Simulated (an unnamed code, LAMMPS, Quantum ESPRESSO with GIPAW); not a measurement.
# B8K6O15: predicting 11B parameters site by site

The model is a borate glass of 29 atoms, B8K6O15, relaxed by DFT.

```csv
atom,surroundings,further,mean bond (Å),bridge angle (°)
B1,B[3],next 2 B,1.397,139
B2,B[3],next 2 B,1.394,124
B3,B[3],next 3 B,1.382,136
B4,B[4],next 4 B,1.485,148
B5,B[3],next 2 B,1.392,144
B6,B[3],next 3 B,1.380,135
B7,B[3],next 2 B,1.387,134
B8,B[4],next 4 B,1.487,128
```

Estimate the calculated NMR parameters of the sites listed (PBE; shieldings by GIPAW, field gradients by a separate PAW run).

Shifts follow from reference lines fitted to measured solids with this functional and these files. 11B: δ = (94.1 − σ) / 0.982, zero at BF3·OEt2, fitted to 4 measured sites in BN, Ca(BH4)2, CaB2Si2O8 and Na2Al2B2O7, with a scatter of 0.19 ppm (standard error over the points kept). Those crystals were relaxed in atoms and cell by the unnamed code on the PAW set used for this model (soft_1). The σ that goes into the line is σ_iso plus the shape term of a spherical sample, 8.0 ppm here. NaBH4 (an ordered model of a disordered phase, 8 ppm off the line) was left out of the boron fit.

σ_iso holds no macroscopic shape term. C_Q is for 11B.

| atom | σ_iso (ppm) | span (ppm) | δ_iso (ppm) | C_Q (MHz) | η_Q |
| --- | --- | --- | --- | --- | --- |
| B1 | 70.4 | 63.5 | 15.9 | 2.28 | 0.55 |
| B2 | 68.9 | 74.1 | 17.5 | 2.37 | 0.63 |
| B3 | 72.4 | 24.0 | 13.9 | 2.30 | 0.12 |
| B4 | 89.4 | 9.2 | -3.4 | -0.48 | 0.69 |
| B5 | 71.1 | 71.8 | 15.2 | 2.24 | 0.83 |
| B6 | 74.3 | 8.1 | 12.0 | 2.13 | 0.21 |
| B7 | 69.6 | 44.5 | 16.8 | 2.42 | 0.54 |
| B8 | 86.4 | 10.8 | -0.3 | 0.44 | 0.48 |

Higher coordination shields B: the mean shift drops by 17 ppm for each further neighbour. Planar BO3 has the far larger coupling (P_Q 2.4 against 0.5 MHz), which broadens its line and pulls it towards the narrow BO4 line, the more so the weaker the magnet. Over the 6 sites of class B[3], δ_iso rises with the mean bond length, by 2.3 ppm for each 0.01 Å (correlation +0.78; few points, so a rough guide). A cell this small, quenched at 100 K/ps, samples local units but gives no reliable shares of them. Strain and the lack of motion tend to raise the couplings of tetrahedral and modifier sites above measured ones. The k mesh (2×2×2, shifted) is coarse and was not converged for this cell. The reference line of 11B has a scatter of 0.19 ppm.

Measured cost of this study's runs, whether or not they are used above (PBE, K6B8O15, 29 atoms, k-mesh 2×2×2), on shared hosts:

| program | run | cutoff | hardware | wall time |
| --- | --- | --- | --- | --- |
| unnamed code | SCF and fields at the nuclei | 420 eV | 4 threads of Arm Neoverse V1 | 13 s |

Each time is that of one step. Some steps read the files of earlier runs, which need not all be listed here.

[Logs are printed without paths, hosts, clocks, repeated set-up lines and the standing remarks that a program may print on its own settings, such as how far it seeks lower states.]

[Hosts, paths, dates, database ids (printed as entryN), source tags and the programs' standing remarks are cut or masked in the printed files.]

[Where a shifted k mesh is named, it is that of the shielding runs; field gradients and relaxations by the unnamed code can have run on the unshifted mesh.]

[This study's Quantum ESPRESSO runs used a patched development version (8.0dev).]
